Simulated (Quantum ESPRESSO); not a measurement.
# Band extrema and thermoelectric coefficients of AlGa3As4 (ordered alloy, x = 0.75, cubic ordering, run in its primitive cell, cell built by hand), part 6 of 7

Aim: where do the bands of AlGa3As4 (ordered alloy, x = 0.75, cubic ordering, run in its primitive cell, cell built by hand) have their extrema, how heavy are electrons and holes, and what Seebeck coefficient follows?

Quantum ESPRESSO 7.5; DFT PBEsol, scalar-relativistic, plane waves, GBRV ultrasoft pseudopotentials.

So far, gap on the ground-state mesh (eV): step 2 (a first look on a coarse mesh) 0.780; step 3 (relaxing cell and atoms, occupations fixed, SCF threshold …) 0.756. The relaxed cell has a = 5.662 Å (conventional setting).

The structure was built from a prototype and need not be the compound's stable phase.

## Step 7: Effective masses

Central differences along 13 directions give the curvature at each extremum. Two step lengths are used, which the caption names.

Input file bands.in:

```
&CONTROL
  verbosity = 'high'
  calculation = 'bands'
  prefix      = 'x'
  outdir      = './tmp'
  pseudo_dir  = './pseudo'
/
&SYSTEM
  nbnd = 54
  ibrav       = 0
  nat         = 8
  ntyp        = 3
  ecutwfc     = 45.0
  ecutrho     = 270.0
  occupations = 'fixed'
/
&ELECTRONS
  diago_full_acc = .true.
  diago_thr_init = 1.0d-9
  conv_thr         = 1.0d-12
  mixing_beta      = 0.7
  electron_maxstep = 100
/
ATOMIC_SPECIES
 Ga     69.7230  Ga.upf
 Al     26.9815  Al.upf
 As     74.9216  As.upf
CELL_PARAMETERS angstrom
     5.661932921    0.000000000    0.000000000
     0.000000000    5.661932921    0.000000000
     0.000000000    0.000000000    5.661932921
ATOMIC_POSITIONS crystal
 Ga     0.000000000   0.000000000   0.500000000
 Ga     0.000000000   0.500000000   0.000000000
 Ga     0.500000000   0.000000000   0.000000000
 Al     0.500000000   0.500000000   0.500000000
 As     0.250099473   0.250099473   0.749900527
 As     0.250099473   0.749900527   0.250099473
 As     0.749900527   0.250099473   0.250099473
 As     0.749900527   0.749900527   0.749900527
K_POINTS crystal
 159
   0.000000000  0.000000000  0.000000000 1
   0.007208997  0.000000000  0.000000000 1
   0.000000000  0.007208997  0.000000000 1
   0.000000000  0.000000000  0.007208997 1
   0.005097531  0.005097531  0.000000000 1
   0.005097531 -0.005097531  0.000000000 1
   0.005097531  0.000000000  0.005097531 1
   0.005097531  0.000000000 -0.005097531 1
      [... 151 more points cut here ...]
```

On the command line:

```bash
$ OMP_NUM_THREADS=1 mpirun -n 4 pw.x -nk 4 -in bands.in > bands.out
```

The program printed:

```text
[banner, memory and clock lines left out]
Program PWSCF v.7.5

     Atomic positions and unit cell read from directory:
     ./tmp/x.save/

     Message from routine setup:
     using ibrav=0 with symmetry is DISCOURAGED, use correct ibrav instead

     G-vector sticks info

     bravais-lattice index     =            0
     lattice parameter (alat)  =      10.6995  a.u.
     unit-cell volume          =    1224.8722 (a.u.)^3
     number of atoms/cell      =            8
     number of atomic types    =            3
     number of electrons       =        80.00
     number of Kohn-Sham states=           54
     kinetic-energy cutoff     =      45.0000  Ry
     charge density cutoff     =     270.0000  Ry
     Exchange-correlation= SLA  PW   PSX  PSC
                           (   1   4  10   8   0   0   0)

     celldm(1)=  10.699503  celldm(2)=   0.000000  celldm(3)=   0.000000
     celldm(4)=   0.000000  celldm(5)=   0.000000  celldm(6)=   0.000000

     crystal axes: (cart. coord. in units of alat)
               a(1) = (   1.000000   0.000000   0.000000 )
               a(2) = (   0.000000   1.000000   0.000000 )
               a(3) = (   0.000000   0.000000   1.000000 )

     reciprocal axes: (cart. coord. in units 2 pi/alat)
               b(1) = (  1.000000  0.000000  0.000000 )
               b(2) = (  0.000000  1.000000  0.000000 )
               b(3) = (  0.000000  0.000000  1.000000 )

     PseudoPot. # 1 for Ga read from file:
     ./pseudo/Ga.upf
     Pseudo is Ultrasoft + core correction, Zval = 19.0
     Using radial grid of  871 points,  6 beta functions with:
                l(1) =   0
                l(2) =   0
                l(3) =   1
                l(4) =   1
                l(5) =   2
                l(6) =   2
     Q(r) pseudized with  8 coefficients,  rinner =    1.250   1.250   1.250
                                                       1.250   1.250

     PseudoPot. # 2 for Al read from file:
     ./pseudo/Al.upf
     Pseudo is Ultrasoft + core correction, Zval =  3.0
     Using radial grid of  893 points,  3 beta functions with:
                l(1) =   0
                l(2) =   1
                l(3) =   2
     Q(r) pseudized with  8 coefficients,  rinner =    0.900   0.900   0.900
                                                       0.900   0.900

     PseudoPot. # 3 for As read from file:
     ./pseudo/As.upf
     Pseudo is Ultrasoft + core correction, Zval =  5.0
     Using radial grid of  875 points,  6 beta functions with:
                l(1) =   0
                l(2) =   0
                l(3) =   1
                l(4) =   1
                l(5) =   2
                l(6) =   2
     Q(r) pseudized with  8 coefficients,  rinner =    1.300   1.300   1.300
                                                       1.300   1.300

     atomic species   valence    mass     pseudopotential
     Ga               19.00    69.72300     Ga( 1.00)
     Al                3.00    26.98150     Al( 1.00)
     As                5.00    74.92160     As( 1.00)

     24 Sym. Ops. (no inversion) found

   Cartesian axes

     site n.     atom                  positions (alat units)
         1        Ga     tau(   1) = (   0.0000000   0.0000000   0.5000000  )
         2        Ga     tau(   2) = (   0.0000000   0.5000000   0.0000000  )
         3        Ga     tau(   3) = (   0.5000000   0.0000000   0.0000000  )
         4        Al     tau(   4) = (   0.5000000   0.5000000   0.5000000  )
         5        As     tau(   5) = (   0.2500995   0.2500995   0.7499005  )
         6        As     tau(   6) = (   0.2500995   0.7499005   0.2500995  )
         7        As     tau(   7) = (   0.7499005   0.2500995   0.2500995  )
         8        As     tau(   8) = (   0.7499005   0.7499005   0.7499005  )

   Crystallographic axes

     site n.     atom                  positions (cryst. coord.)
         1        Ga     tau(   1) = (  0.0000000  0.0000000  0.5000000  )
         2        Ga     tau(   2) = (  0.0000000  0.5000000  0.0000000  )
         3        Ga     tau(   3) = (  0.5000000  0.0000000  0.0000000  )
         4        Al     tau(   4) = (  0.5000000  0.5000000  0.5000000  )
         5        As     tau(   5) = (  0.2500995  0.2500995  0.7499005  )
         6        As     tau(   6) = (  0.2500995  0.7499005  0.2500995  )
         7        As     tau(   7) = (  0.7499005  0.2500995  0.2500995  )
         8        As     tau(   8) = (  0.7499005  0.7499005  0.7499005  )

     number of k points=   159
                       cart. coord. in units 2pi/alat
        k(    1) = (   0.0000000   0.0000000   0.0000000), wk =   0.0125786
        k(    2) = (   0.0072090   0.0000000   0.0000000), wk =   0.0125786
        k(    3) = (   0.0000000   0.0072090   0.0000000), wk =   0.0125786
        k(    4) = (   0.0000000   0.0000000   0.0072090), wk =   0.0125786
        k(    5) = (   0.0050975   0.0050975   0.0000000), wk =   0.0125786
        k(    6) = (   0.0050975  -0.0050975   0.0000000), wk =   0.0125786
        [...]

                       cryst. coord.
        k(    1) = (   0.0000000   0.0000000   0.0000000), wk =   0.0125786
        k(    2) = (   0.0072090   0.0000000   0.0000000), wk =   0.0125786
        k(    3) = (   0.0000000   0.0072090   0.0000000), wk =   0.0125786
        k(    4) = (   0.0000000   0.0000000   0.0072090), wk =   0.0125786
        k(    5) = (   0.0050975   0.0050975   0.0000000), wk =   0.0125786
        k(    6) = (   0.0050975  -0.0050975   0.0000000), wk =   0.0125786
        [...]

     Dense  grid:    91911 G-vectors     FFT dimensions: (  60,  60,  60)

     Smooth grid:    49941 G-vectors     FFT dimensions: (  45,  45,  45)

     Dynamical RAM for                 wfc:       5.14 MB

     Dynamical RAM for     wfc (w. buffer):       5.14 MB

     Dynamical RAM for           str. fact:       4.21 MB

     Dynamical RAM for           local pot:       0.00 MB

     Dynamical RAM for          nlocal pot:      12.86 MB

     Dynamical RAM for                qrad:       3.96 MB

     Dynamical RAM for          rho,v,vnew:       9.15 MB

     Dynamical RAM for           G-vectors:       5.64 MB

     Dynamical RAM for          h,s,v(r/c):       0.53 MB

     Dynamical RAM for          <psi|beta>:       0.11 MB

     Dynamical RAM for                 psi:      10.29 MB

     Dynamical RAM for                hpsi:      10.29 MB

     Dynamical RAM for                spsi:      10.29 MB

     Dynamical RAM for      wfcinit/wfcrot:      10.36 MB

     Dynamical RAM for           addusdens:      67.67 MB

     The potential is recalculated from file :
     ./tmp/x.save/charge-density

     Starting wfcs are   56 randomized atomic wfcs

     Band Structure Calculation
     Davidson diagonalization with overlap

     Computing kpt #:     1  of    40 on this pool

     Computing kpt #:     2  of    40 on this pool

     Computing kpt #:     3  of    40 on this pool
     c_bands:  1 eigenvalues not converged

     Computing kpt #:     4  of    40 on this pool
     c_bands:  1 eigenvalues not converged

     Computing kpt #:     5  of    40 on this pool
     c_bands:  1 eigenvalues not converged

     Computing kpt #:     6  of    40 on this pool
     c_bands:  1 eigenvalues not converged

     Computing kpt #:     7  of    40 on this pool
     c_bands:  1 eigenvalues not converged

     Computing kpt #:     8  of    40 on this pool
     c_bands:  1 eigenvalues not converged

     Computing kpt #:     9  of    40 on this pool
     c_bands:  1 eigenvalues not converged

     Computing kpt #:    10  of    40 on this pool
     c_bands:  1 eigenvalues not converged

     Computing kpt #:    11  of    40 on this pool

     Computing kpt #:    12  of    40 on this pool

     Computing kpt #:    13  of    40 on this pool

     Computing kpt #:    14  of    40 on this pool

     Computing kpt #:    15  of    40 on this pool
     c_bands:  1 eigenvalues not converged

     Computing kpt #:    16  of    40 on this pool
     c_bands:  1 eigenvalues not converged

[...]
c_bands:  1 eigenvalues not converged

[...]
c_bands:  1 eigenvalues not converged

[...]
c_bands:  1 eigenvalues not converged

[...]
c_bands:  1 eigenvalues not converged

[...]
c_bands:  1 eigenvalues not converged

[...]
c_bands:  1 eigenvalues not converged

[...]
c_bands:  1 eigenvalues not converged

[...]
c_bands:  1 eigenvalues not converged

[...]
c_bands:  1 eigenvalues not converged

     Computing kpt #:    33  of    40 on this pool
     c_bands:  1 eigenvalues not converged

     Computing kpt #:    34  of    40 on this pool
     c_bands:  1 eigenvalues not converged

     Computing kpt #:    35  of    40 on this pool
     c_bands:  1 eigenvalues not converged

     Computing kpt #:    36  of    40 on this pool
     c_bands:  1 eigenvalues not converged

     Computing kpt #:    37  of    40 on this pool

     Computing kpt #:    38  of    40 on this pool
     c_bands:  1 eigenvalues not converged

     Computing kpt #:    39  of    40 on this pool

     Computing kpt #:    40  of    40 on this pool
     c_bands:  1 eigenvalues not converged

     ethr =  1.00E-09,  avg # of iterations = 91.8

     End of band structure calculation

          k = 0.0000 0.0000 0.0000 (  6235 PWs)   bands (ev):

   -87.5111 -87.5111 -87.5111 -87.5107 -87.5107 -87.5107 -87.5095 -87.5095
   -87.5095  -8.1979  -8.1979  -8.1979  -8.1033  -8.1033  -8.1033  -8.0708
    -8.0708  -8.0708  -8.0656  -8.0560  -8.0560  -8.0340  -8.0340  -8.0287
    -6.0068  -3.6275  -3.6275  -3.6275  -0.2186  -0.2186   0.5374   3.9543
     3.9543   3.9543   3.9680   3.9680   3.9680   6.5076   6.5076   6.5076
     7.2635   7.8798   7.8798   7.8798   8.0101   8.0101   8.7980  10.3512
    10.3512  10.3512  14.2291  16.2668  16.2668  16.6457

          k = 0.0072 0.0000 0.0000 (  6235 PWs)   bands (ev):

   -87.5111 -87.5111 -87.5111 -87.5107 -87.5107 -87.5107 -87.5095 -87.5095
   -87.5095  -8.1979  -8.1979  -8.1979  -8.1033  -8.1033  -8.1033  -8.0708
    -8.0708  -8.0708  -8.0656  -8.0560  -8.0560  -8.0340  -8.0340  -8.0287
    -6.0066  -3.6281  -3.6274  -3.6274  -0.2185  -0.2180   0.5377   3.9537
     3.9541   3.9541   3.9675   3.9680   3.9680   6.5024   6.5069   6.5069
     7.2685   7.8795   7.8808   7.8808   8.0113   8.0114   8.7989  10.3504
    10.3521  10.3521  14.2304  16.2628  16.2669  16.6434

          k = 0.0000 0.0072 0.0000 (  6235 PWs)   bands (ev):

   -87.5111 -87.5111 -87.5111 -87.5107 -87.5107 -87.5107 -87.5095 -87.5095
   -87.5095  -8.1979  -8.1979  -8.1979  -8.1033  -8.1033  -8.1033  -8.0708
    -8.0708  -8.0708  -8.0656  -8.0560  -8.0560  -8.0340  -8.0340  -8.0287
    -6.0066  -3.6281  -3.6274  -3.6274  -0.2185  -0.2180   0.5377   3.9537
[...]
10.3521  10.3521  14.2304  16.2628  16.2669  16.6434

          k = 0.0000 0.0000 0.0072 (  6235 PWs)   bands (ev):

[...]
3.9541   3.9541   3.9675   3.9680   3.9680   6.5024   6.5069   6.5069
     7.2685   7.8795   7.8808   7.8808   8.0113   8.0114   8.7989  10.3504
    10.3521  10.3521  14.2304  16.2628  16.2669  16.6434

     [... levels at further points cut ...]
          k = 0.0156-0.0156-0.0156 (  6238 PWs)   bands (ev):

   -87.5111 -87.5111 -87.5111 -87.5108 -87.5107 -87.5107 -87.5096 -87.5095
   -87.5095  -8.1979  -8.1978  -8.1978  -8.1035  -8.1033  -8.1033  -8.0708
    -8.0708  -8.0708  -8.0655  -8.0560  -8.0560  -8.0340  -8.0340  -8.0287
    -6.0040  -3.6303  -3.6303  -3.6295  -0.2136  -0.2136   0.5417   3.9453
     3.9453   3.9570   3.9583   3.9692   3.9692   6.4305   6.5039   6.5039
     7.3276   7.8855   7.8855   7.8921   8.0273   8.0273   8.8098  10.3536
    10.3573  10.3573  14.2465  16.2393  16.2393  16.6197

     XML data file, pseudopotentials, collected wavefunctions
```

It took 3.3 min on 4 MPI ranks of Intel Xeon Platinum 8375C at 2.90GHz (Ice Lake), shared host; peak memory 0.14 GiB.

Numbers from this step:

| Item | Value |
| --- | --- |
| gap | 0.7559 eV |
| least direct gap at the extrema | 0.7559 eV |

Principal masses from central differences at 0.008 and 0.03 1/Å; none where several bands meet, where no mass tensor could be fitted or where the gap at the point is too small for a parabola; 0.04 and 0.08 1/Å away from Γ, extrapolated to zero step, since the plane-wave count jumps with k. Band extrema:

| band | point | k1 | k2 | k3 | valleys in the zone | degeneracy | E - E_VBM (eV) | direct gap there (eV) | m1 (m_e) | m2 (m_e) | m3 (m_e) | DOS mass of one valley (m_e) | conductivity mass (m_e) | non-parabolicity (1/eV) |
| --- | --- | --- | --- | --- | --- | --- | --- | --- | --- | --- | --- | --- | --- | --- |
| conduction | Γ | 0 | 0 | 0 | 1 | 1 | 0.7559 | 0.7559 | 0.0486 | 0.0486 | 0.0486 | 0.0486 | 0.0486 | 1.5 |
| conduction | R | -0.5 | -0.5 | -0.5 | 1 | 3 | 0.9814 | 1.99 | - | - | - | - | - | - |
| valence | Γ | 0 | 0 | 0 | 1 | 3 | 0 | 0.7559 | - | - | - | - | - | - |

Cartesian directions of the cell. Directional masses, by row:

| band | point | branch from the edge | offset from the edge (eV) | m along 100 (m_e) | m along 010 (m_e) | m along 001 (m_e) | m along 110 (m_e) | m along 101 (m_e) | m along 011 (m_e) | m along 111 (m_e) |
| --- | --- | --- | --- | --- | --- | --- | --- | --- | --- | --- |
| conduction | Γ | 1 | 0 | 0.0486 | 0.0486 | 0.0486 | 0.0486 | 0.0486 | 0.0486 | 0.0486 |
| conduction | R | 1 | 0 | 0.148 | 0.148 | 0.148 | 0.273 | 0.273 | 0.273 | 0.383 |
| conduction | R | 2 | 0 | 0.141 | 0.141 | 0.141 | 0.141 | 0.141 | 0.141 | 0.109 |
| conduction | R | 3 | 0 | 0.141 | 0.141 | 0.141 | 0.0985 | 0.0985 | 0.0985 | 0.109 |
| valence | Γ | 1 | 0 | 0.382 | 0.382 | 0.382 | 3.26 | 3.26 | 3.26 | 0.93 |
| valence | Γ | 2 | 0 | 0.382 | 0.382 | 0.382 | 0.382 | 0.382 | 0.382 | 0.93 |
| valence | Γ | 3 | 0 | 0.0471 | 0.0471 | 0.0471 | 0.0425 | 0.0425 | 0.0425 | 0.0411 |

The band alignment (eV, zero at the valence-band maximum):

|  | energy (eV) |
| --- | --- |
| conduction Γ | 0.76 |
| conduction R | 0.98 |
| conduction R | 0.98 |
| conduction R | 0.98 |
| valence Γ | 0.00 |
| valence Γ | 0.00 |
| valence Γ | 0.00 |

The refined gap is 0.756 eV, within a few meV of the value on the ground-state mesh. The valence top is threefold here, which spin–orbit coupling would split.

(Continued in part 7 of 7.)

[Launcher and loader lines and one remark on files are left out of these logs.]

[Logs are printed without paths, hosts, clocks, repeated set-up lines and the standing remarks that a program may print on its own settings, such as how far it seeks lower states.]

[Hosts, paths, dates, database ids (printed as entryN), source tags and the programs' standing remarks are cut or masked in the printed files.]
